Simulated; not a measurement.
Computed results, one entry a study.

**Stretching the linear Be chain**

The cell holds 1 atom: 1 Be. Its edges and angles: a = 7.500 Å, b = 7.500 Å, c = 2.160 Å, α = 90.0°, β = 90.0°, γ = 90.0°. Vacuum lies along a and b. The structure's axis is c.

* method: DFT PBEsol, plane waves, PAW; relaxation of a chain's period (and 1 further level or step)
* program: unnamed code
* settings of one run: cutoff 420 eV, 1×1×45 k-mesh, Fermi-Dirac occupations, smearing width 0.05 eV, collinear spin, starting moments 0.5 μB
* cost: 10 runs, 3.8 min in all on 4 threads of Arm Neoverse V1, shared host (the runs of this entry)
* notes: Values taken over the cell’s volume include its vacuum. The program’s warnings: seeded moment not kept. No search over magnetic orders was made; another may lie lower. For the perfect chain only parallel moments were started; its antiparallel and spiral orders were not tested. The lead’s cell of one atom keeps the chain straight and evenly spaced; a zigzag or dimerised form may lie lower.
* relaxed cell length: 2.160 Å
* conductance at period × 0.88: 1.43 G₀
* conductance at period × 1.0: 0.00450 G₀
* conductance at period × 1.13: 8.5e-6 G₀
* conductance at period × 1.3: 2.0e-7 G₀
* absolute moment at period × 0.88: 0.293 μB
* absolute moment at period × 1.0: 0 μB
* absolute moment at period × 1.3: 0 μB

The conductance goes from 1.43 G₀ at the shortest period to 2.0e-7 G₀ at the longest, as band edges move through the Fermi level. Transport is coherent and elastic here: the atoms are frozen, so scattering by vibrations plays no part.

[Hosts, paths, dates, database ids (printed as entryN), source tags and the programs' standing remarks are cut or masked in the printed files.]
